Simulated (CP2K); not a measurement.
# Near-edge X-ray absorption of hydrogen cyanide by TDDFT

Wanted: line positions and strengths at the C K and N K edges of hydrogen cyanide.

Calculated with CP2K 2026.2; linear-response TDDFT with core-valence separation, all-electron GAPW.

## (1) The structure

Bond lengths: C1–N2 1.160 Å, C1–H3 1.065 Å. Angles: N2–C1–H3 180.0°.

## (2) Geometry

The start structure is a rough guess, built from the bonding pattern.

run.inp reads:

```
&GLOBAL
  PROJECT mol
  RUN_TYPE GEO_OPT
  PRINT_LEVEL LOW
&END GLOBAL
&MOTION
  &GEO_OPT
    OPTIMIZER BFGS
    MAX_ITER 60
    MAX_FORCE 6.0E-4
    MAX_DR 6.0E-3
    RMS_DR 3.0E-3
  &END GEO_OPT
&END MOTION
&FORCE_EVAL
  &DFT
    BASIS_SET_FILE_NAME BASIS_MOLOPT_UZH
    POTENTIAL_FILE_NAME POTENTIAL_UZH
    CHARGE 0
    &MGRID
      CUTOFF 320
      REL_CUTOFF 40
    &END MGRID
    &SCF
      EPS_SCF 1.0E-6
      MAX_SCF 60
    &END SCF
    &XC
      &XC_FUNCTIONAL PBE
      &END XC_FUNCTIONAL
    &END XC
  &END DFT
  &SUBSYS
    &CELL
      ABC 10 10 10
      PERIODIC XYZ
    &END CELL
    &TOPOLOGY
      &CENTER_COORDINATES
      &END CENTER_COORDINATES
    &END TOPOLOGY
    &COORD
      C    -0.031700   -0.000500    0.000000
      N     1.128200    0.016900    0.000000
      H    -1.096500   -0.016400    0.000000
    &END COORD
    &KIND C
      BASIS_SET TZV2P-MOLOPT-PBE-GTH-q4
      POTENTIAL GTH-PBE-q4
    &END KIND
    &KIND N
      BASIS_SET TZV2P-MOLOPT-PBE-GTH-q5
      POTENTIAL GTH-PBE-q5
    &END KIND
    &KIND H
      BASIS_SET TZV2P-MOLOPT-PBE-GTH-q1
      POTENTIAL GTH-PBE-q1
    &END KIND
  &END SUBSYS
&END FORCE_EVAL
```

On the command line:

```
$ OMP_NUM_THREADS=2 cp2k.psmp -i run.inp -o run.out
```

Numbers of over 12 decimals in the logs are rounded to 6 here.

The log of the run:

```text
 [... set-up and first SCF ...]
    14 DIIS/Diag.  0.53E-07    0.5     0.00000004       -16.1856729030 -3.20E-13
  *** SCF run converged in    14 steps ***
  Electronic density on regular grids:         -9.9999999997        0.0000000003
  Core density on regular grids:                9.9999999994       -0.0000000006
  Total charge density on r-space grids:       -0.0000000003
  Total charge density g-space grids:          -0.0000000003
  Overlap energy of the core charge distribution:               6.99377e-06
[...]
Total charge density on r-space grids:       -0.0000000002
  Total charge density g-space grids:          -0.0000000002
  Overlap energy of the core charge distribution:               6.88911e-06
  Self energy of the core charge distribution:                -39.585531
  Core Hamiltonian energy:                                     11.686027
  Hartree energy:                                              16.201214
  Exchange-correlation energy:                                 -4.487476
  Total energy:                                               -16.185760
 ENERGY| Total FORCE_EVAL ( QS ) energy [hartree]            -16.185760
```

Run time: 31 s. Hardware: 2 threads of Arm Neoverse V1, shared host; peak memory 0.58 GiB; 55 s of CPU time.

The optimisation converged. Bond lengths (Å): C1–N2 1.160, C–H 1.075.

## (3) C K edge, PBEh(45%), aug-cc-pVTZ

One atom of each bonding pattern is excited: C1 (bonded to N and H).

run.inp reads:

```
&GLOBAL
  PROJECT mol
  RUN_TYPE ENERGY
  PRINT_LEVEL LOW
&END GLOBAL
&FORCE_EVAL
  &DFT
    BASIS_SET_FILE_NAME EMSL_BASIS_SETS
    POTENTIAL_FILE_NAME POTENTIAL
    AUTO_BASIS RI_XAS MEDIUM
    CHARGE 0
    &MGRID
      CUTOFF 300
      REL_CUTOFF 50
      NGRIDS 5
    &END MGRID
    &QS
      METHOD GAPW
    &END QS
    &POISSON
      PERIODIC NONE
      PSOLVER WAVELET
    &END POISSON
    &SCF
      SCF_GUESS ATOMIC
      EPS_SCF 1.0E-07
      MAX_SCF 60
    &END SCF
    &XC
      &XC_FUNCTIONAL
        &HYB_GGA_XC_PBEH
          _BETA 0.45
        &END HYB_GGA_XC_PBEH
      &END XC_FUNCTIONAL
      &HF
        FRACTION 0.45
        &MEMORY
          MAX_MEMORY 3000
        &END MEMORY
      &END HF
    &END XC
    &XAS_TDP
      &DONOR_STATES
        DEFINE_EXCITED BY_INDEX
        ATOM_LIST 1
        STATE_TYPES 1s
        N_SEARCH 2
        LOCALIZE
      &END DONOR_STATES
      TAMM_DANCOFF T
      N_EXCITED 30
      GRID C 150 200
      &KERNEL
        RI_REGION 3
        &XC_FUNCTIONAL
          &HYB_GGA_XC_PBEH
            _BETA 0.45
          &END HYB_GGA_XC_PBEH
        &END XC_FUNCTIONAL
        &EXACT_EXCHANGE
          FRACTION 0.45
        &END EXACT_EXCHANGE
      &END KERNEL
    &END XAS_TDP
    &LOCALIZE
    &END LOCALIZE
  &END DFT
  &SUBSYS
    &CELL
      ABC 11 11 11
      PERIODIC NONE
    &END CELL
    &TOPOLOGY
      &CENTER_COORDINATES
      &END CENTER_COORDINATES
    &END TOPOLOGY
    &COORD
      C    -0.028384    0.000191    0.000000
      N     1.131371    0.006625   -0.000000
      H    -1.102987   -0.006816    0.000000
    &END COORD
    &KIND C
      BASIS_SET aug-cc-pVTZ
      POTENTIAL ALL
    &END KIND
    &KIND N
      BASIS_SET aug-cc-pVTZ
      POTENTIAL ALL
    &END KIND
    &KIND H
      BASIS_SET aug-cc-pVTZ
      POTENTIAL ALL
    &END KIND
  &END SUBSYS
&END FORCE_EVAL
```

The log of the run:

```text
[banner, memory and clock lines left out]
 [... set-up lines ...]
 [... banner ...]
 TOTAL NUMBERS AND MAXIMUM NUMBERS
  Total number of            - Atomic kinds:                                   3
                             - Atoms:                                          3
                             - Shell sets:                                    35
                             - Shells:                                        37
                             - Primitive Cartesian functions:                 55
                             - Cartesian basis functions:                    135
                             - Spherical basis functions:                    115
  Maximum angular momentum of the orbital basis functions:                     3
 SCF PARAMETERS         Density guess:                                    ATOMIC
                        max_scf:                                              60
                        max_scf_history:                                       0
                        max_diis:                                              4
                        eps_scf:                                        1.00E-07
                        eps_scf_history:                                0.00E+00
                        eps_diis:                                       1.00E-01
                        eps_eigval:                                     1.00E-05
                        level_shift [a.u.]:                             0.000000
                        Mixing method:                           DIRECT_P_MIXING
                        No outer SCF
 Extrapolation method: initial_guess
 Number of electrons:                                                         14
 Number of occupied orbitals:                                                  7
 Number of molecular orbitals:                                                 7
 Number of orbital functions:                                                115
 Number of independent orbital functions:                                    115
 SCF WAVEFUNCTION OPTIMIZATION
  Step     Update method      Time    Convergence         Total energy    Change
     1 P_Mix/Diag. 0.40E+00    7.4     0.22231056       -93.4881587532 -9.35E+01
     2 P_Mix/Diag. 0.40E+00    1.6     0.12825893       -93.3783025008  1.10E-01
     3 P_Mix/Diag. 0.40E+00    1.6     0.07856086       -93.3447210481  3.36E-02
     4 DIIS/Diag.  0.15E-01    1.5     0.04674162       -93.3367282348  7.99E-03
     5 DIIS/Diag.  0.39E-01    1.6     0.01991879       -93.3420980943 -5.37E-03
     6 DIIS/Diag.  0.78E-01    1.5     0.01845920       -93.3394907077  2.61E-03
     7 DIIS/Diag.  0.43E-01    1.6     0.02243307       -93.3419086468 -2.42E-03
     8 DIIS/Diag.  0.28E-02    1.6     0.00080756       -93.3429178579 -1.01E-03
     9 DIIS/Diag.  0.80E-03    1.5     0.00008920       -93.3429216153 -3.76E-06
    10 DIIS/Diag.  0.34E-04    1.5     0.00000874       -93.3429218120 -1.97E-07
    11 DIIS/Diag.  0.63E-05    1.5     0.00000130       -93.3429218124 -4.27E-10
    12 DIIS/Diag.  0.85E-06    1.5     0.00000048       -93.3429218125 -2.22E-11
    13 DIIS/Diag.  0.10E-06    1.5     0.00000005       -93.3429218125 -3.55E-13
  *** SCF run converged in    13 steps ***
  Electronic density on regular grids:        -10.2684298905        3.7315701095
  Core density on regular grids:               14.0000000000       -0.0000000000
  Hard and soft densities (Lebedev):          -63.3305193722      -59.5989505664
  Total Rho_soft + Rho1_hard - Rho1_soft      -13.9999986962
  Total charge density (r-space):               0.0000013038
  Total Rho_soft + Rho0_soft (g-space):         0.0000012799
  Overlap energy of the core charge distribution:               2.65721e-05
  Self energy of the core charge distribution:                -78.322797
  Core Hamiltonian energy:                                    -14.514185
  Hartree energy:                                              28.923452
  Exchange-correlation energy:                                 -2.739491
  Hartree-Fock Exchange energy:                                -5.414572
  GAPW| Exc from hard and soft atomic rho1:                    -4.318121
  GAPW| local Eh = 1 center integrals:                        -16.957234
  Total energy:                                               -93.342922
  !===========================================================================!
  !                              XAS TDP                                      !
  !    Starting TDDFPT driven X-rays absorption spectroscopy calculations     !
  !===========================================================================!
  # Create and initialize the XAS_TDP environment
 LOCALIZE| The spread relative to a set of orbitals is computed
 LOCALIZE| Orbitals to be localized: Those with index between          1 and        2
 LOCALIZE| Spread defined by the Berry phase operator
 LOCALIZE| Optimal unitary transformation generated by Jacobi algorithm
  XAS_TDP| Reference calculation: Restricted Closed-Shell Kohn-Sham
  XAS_TDP| Tamm-Dancoff Approximation (TDA): On
  XAS_TDP| Transition Dipole Representation: VELOCITY
  XAS_TDP| EPS_PGF_XAS: 1.0E-05 (= EPS_PGF_ORB)
  XAS_TDP| EPS_FILTER: 1.0E-10
  XAS_TDP| Radial Grid(s) Info: Kind,  na,  nr
                                   C, 150, 200
  XAS_TDP| RI Region's Radius:  3.00 Ang
  XAS_TDP| XC Kernel Functional(s) used for the kernel:
 [... set-up lines ...]
  XAS_TDP| Exact Exchange Kernel: Yes
  EXACT_EXCHANGE| Scale: 0.450
  EXACT_EXCHANGE| Potential : Coulomb
  EXACT_EXCHANGE| EPS_SCREENING: 1.0E-08
  XAS_TDP| Overlap matrix occupation:  1.00
  # Localizing core orbitals for better identification
    Spread Functional     sum_in -w_i ln(|z_in|^2)    sum_in w_i(1-|z_in|^2)
                          sum_in w_i(1-|z_in|^2)/n
    Initial Spread (Berry) :                 0.1696358114        0.1694110490
                                             0.0847055245
    Localization by iterative Jacobi rotation
    Localization  for spin   1 converged in      1 iterations
    Spread Functional     sum_in -w_i ln(|z_in|^2)    sum_in w_i(1-|z_in|^2)
                          sum_in w_i(1-|z_in|^2)/n
    Total Spread (Berry) :                   0.1696349171        0.1694101572
                                             0.0847050786
  # Diagonalize localized MOs wrt the KS matrix in the subspace of each excited
    atom for better donor state identification.
  # Assign the relevant subset of the    2  lowest energy MOs to excited atoms
                    Associated    Associated        Distance to   MO spread (Ang^2)
  Spin  MO index    atom index     atom kind    MO center (Ang)   -w_i ln(|z_ij|^2)
     1         2             1             C          1.652E-05           2.764E-02
  # Integrating the xc kernel on the atomic grids ...
      Excited atom, natoms in RI_REGION:
                 1                    3
  # Computing the RI 3-center Coulomb integrals ...
  # Computing the RI 3-center Exchange integrals for batch    1(/   1) of 1 atoms of kind: C
  # Start of calculations for donor state of type 1s for atom   1 of kind C
    The following localized MO(s) have been associated with the donor state(s)
    based on the overlap with the components of a minimal STO basis:
                                             Spin   MO index     overlap(sum)
                                                1          2          1.00942
    The next best overlap for spin 1 is 0.00000 for MO with index    1
    Mulliken population analysis retricted to the associated MO(s) yields:
                                                  Spin  MO index     charge
                                                     1         2      1.011
    Calculations done:
    First singlet XAS excitation energy (eV):                281.824373
  !===========================================================================!
  !     End of TDDFPT driven X-rays absorption spectroscopy calculations      !
  !===========================================================================!
 ENERGY| Total FORCE_EVAL ( QS ) energy [hartree]            -93.342922
```

Elapsed: 32 s, on 2 threads; peak memory 1.3 GiB.

115 basis functions. The leading line of an atom is its first one with 35 % of the strongest within 2.5 eV of its lowest line over the strength cut. The first lines with a strength over 0.0015, states within 0.01 eV together:

| atom | energy (eV) | states | strength, one atom |
| --- | --- | --- | --- |
| C1 (bonded to N and H) | 281.82 | 2 | 0.1063 |
|  | 284.60 | 1 | 0.0128 |
|  | 286.57 | 2 | 0.0185 |
|  | 287.62 | 1 | 0.0038 |
|  | 289.04 | 2 | 0.0016 |
|  | 291.02 | 2 | 0.0231 |
|  | 293.20 | 1 | 0.0057 |

On this uncorrected scale the thresholds (GW2X ionisation energy less its shift, from the run below) lie at C1 287.3 eV; lines above them are discretised continuum.

Broadened with Gaussians of full width 0.5 eV, alike atoms added (oscillator strength per eV; rows of zeros left out):

| E (eV) | sum |
| --- | --- |
| 281.25 | 0.005 |
| 281.50 | 0.063 |
| 281.75 | 0.187 |
| 282.00 | 0.141 |
| 282.25 | 0.027 |
| 282.50 | 0.001 |
| 284.25 | 0.006 |
| 284.50 | 0.022 |
| 284.75 | 0.018 |
| 285.00 | 0.004 |
| 286.00 | 0.001 |
| 286.25 | 0.011 |
| 286.50 | 0.032 |
| 286.75 | 0.025 |
| 287.00 | 0.005 |
| 287.25 | 0.002 |
| 287.50 | 0.006 |
| 287.75 | 0.006 |
| 288.00 | 0.002 |
| 288.75 | 0.001 |
| 289.00 | 0.003 |
| 289.25 | 0.002 |
| 290.50 | 0.002 |
| 290.75 | 0.019 |
| 291.00 | 0.043 |
| 291.25 | 0.025 |
| 291.50 | 0.004 |
| 292.75 | 0.001 |
| 293.00 | 0.007 |
| 293.25 | 0.010 |
| 293.50 | 0.004 |
| 293.75 | 0.003 |
| 294.00 | 0.018 |
| 294.25 | 0.043 |
| 294.50 | 0.026 |
| 294.75 | 0.004 |

## (4) GW2X correction, C K edge

Changed: GW2X switched on. The orbitals of the earlier run with this functional and basis are copied in, so most of the SCF is skipped.

run.inp, as its differences from that of step 3:

```diff
@@ -24,3 +24,3 @@
     &SCF
-      SCF_GUESS ATOMIC
+      SCF_GUESS RESTART
       EPS_SCF 1.0E-07
@@ -63,2 +63,4 @@
       &END KERNEL
+      &GW2X
+      &END GW2X
     &END XAS_TDP
```

The log of the run:

```text
 [... SCF ...]
 Total energy:                                               -93.342922
 [...]
  # Start of calculations for donor state of type 1s for atom   1 of kind C
    The following localized MO(s) have been associated with the donor state(s)
    based on the overlap with the components of a minimal STO basis:
                                             Spin   MO index     overlap(sum)
                                                1          2          1.00942
    The next best overlap for spin 1 is 0.00000 for MO with index    1
    Mulliken population analysis retricted to the associated MO(s) yields:
                                                  Spin  MO index     charge
                                                     1         2      1.011
    - GW2X correction for donor MO with spin  1 and MO index    2:
                             iteration                convergence (eV)
                                     1                       11.761228
                                     2                        1.605801
                                     3                        0.013147
                                     4                        0.000001
      Final GW2X shift for this donor MO (eV):   5.729598
    Calculations done:
    First singlet XAS excitation energy (eV):                287.553970
    Ionization potentials for XPS (GW2X):                    293.069796
  !===========================================================================!
  !     End of TDDFPT driven X-rays absorption spectroscopy calculations      !
  !===========================================================================!
 ENERGY| Total FORCE_EVAL ( QS ) energy [hartree]            -92.903120
```

Wall time 15 s (2 threads); peak memory 1.3 GiB.

The closing ENERGY line (-92.903 Ha) differs from the SCF total energy (-93.343 Ha); it is printed after the GW2X step and isn't used here.

Against PBEh(45%) in aug-cc-pVTZ, the leading line moves by +5.73 eV, to 287.55 eV.

| atom | GW2X shift (eV) | core ionisation energy (eV) | leading line (eV) | term value (eV) |
| --- | --- | --- | --- | --- |
| C1 | 5.73 | 293.07 | 287.55 | 5.52 |

## (5) N K edge, PBEh(45%), aug-cc-pVTZ

One atom of each bonding pattern is excited: N2 (bonded to C).

run.inp, as its differences from that of step 4:

```diff
@@ -44,3 +44,3 @@
         DEFINE_EXCITED BY_INDEX
-        ATOM_LIST 1
+        ATOM_LIST 2
         STATE_TYPES 1s
@@ -51,3 +51,3 @@
       N_EXCITED 30
-      GRID C 150 200
+      GRID N 150 200
       &KERNEL
@@ -63,4 +63,2 @@
       &END KERNEL
-      &GW2X
-      &END GW2X
     &END XAS_TDP
```

The log of the run:

```text
 [... SCF ...]
 Total energy:                                               -93.342922
 [...]
  # Start of calculations for donor state of type 1s for atom   2 of kind N
    The following localized MO(s) have been associated with the donor state(s)
    based on the overlap with the components of a minimal STO basis:
                                             Spin   MO index     overlap(sum)
                                                1          1          1.00593
    The next best overlap for spin 1 is 0.00000 for MO with index    1
    Mulliken population analysis retricted to the associated MO(s) yields:
                                                  Spin  MO index     charge
                                                     1         1      1.007
    Calculations done:
    First singlet XAS excitation energy (eV):                395.148216
  !===========================================================================!
  !     End of TDDFPT driven X-rays absorption spectroscopy calculations      !
  !===========================================================================!
 ENERGY| Total FORCE_EVAL ( QS ) energy [hartree]            -93.342922
```

Run time: 14 s. Hardware: 2 threads; peak memory 1.2 GiB; 21 s of CPU time.

115 basis functions. The leading line of an atom is its first one with 35 % of the strongest within 2.5 eV of its lowest line over the strength cut. The first lines with a strength over 0.0015, states within 0.01 eV together:

| atom | energy (eV) | states | strength, one atom |
| --- | --- | --- | --- |
| N2 (bonded to C) | 395.15 | 2 | 0.1166 |
|  | 399.52 | 1 | 0.0031 |
|  | 401.22 | 1 | 0.0096 |
|  | 402.32 | 2 | 0.0118 |
|  | 404.65 | 1 | 0.0045 |
|  | 407.18 | 1 | 0.0126 |
|  | 407.87 | 2 | 0.0195 |

On this uncorrected scale the thresholds (GW2X ionisation energy less its shift, from the run below) lie at N2 401.0 eV; lines above them are discretised continuum.

Broadened with Gaussians of full width 0.5 eV, alike atoms added (oscillator strength per eV; rows of zeros left out):

| E (eV) | sum |
| --- | --- |
| 394.50 | 0.002 |
| 394.75 | 0.038 |
| 395.00 | 0.172 |
| 395.25 | 0.195 |
| 395.50 | 0.055 |
| 395.75 | 0.004 |
| 399.25 | 0.003 |
| 399.50 | 0.007 |
| 399.75 | 0.004 |
| 400.00 | 0.001 |
| 400.75 | 0.002 |
| 401.00 | 0.011 |
| 401.25 | 0.018 |
| 401.50 | 0.008 |
| 401.75 | 0.002 |
| 402.00 | 0.008 |
| 402.25 | 0.021 |
| 402.50 | 0.016 |
| 402.75 | 0.003 |
| 403.00 | 0.001 |
| 403.25 | 0.001 |
| 404.25 | 0.001 |
| 404.50 | 0.006 |
| 404.75 | 0.008 |
| 405.00 | 0.002 |
| 406.75 | 0.003 |
| 407.00 | 0.017 |
| 407.25 | 0.023 |
| 407.50 | 0.016 |
| 407.75 | 0.033 |
| 408.00 | 0.031 |
| 408.25 | 0.007 |

[end of part 1 of 3]

[Banner, clock and machine lines of the logs are left out without a mark of their own.]

[Logs are printed without paths, hosts, clocks, repeated set-up lines and the standing remarks that a program may print on its own settings, such as how far it seeks lower states.]

[Hosts, paths, dates, database ids (printed as entryN), source tags and the programs' standing remarks are cut or masked in the printed files.]
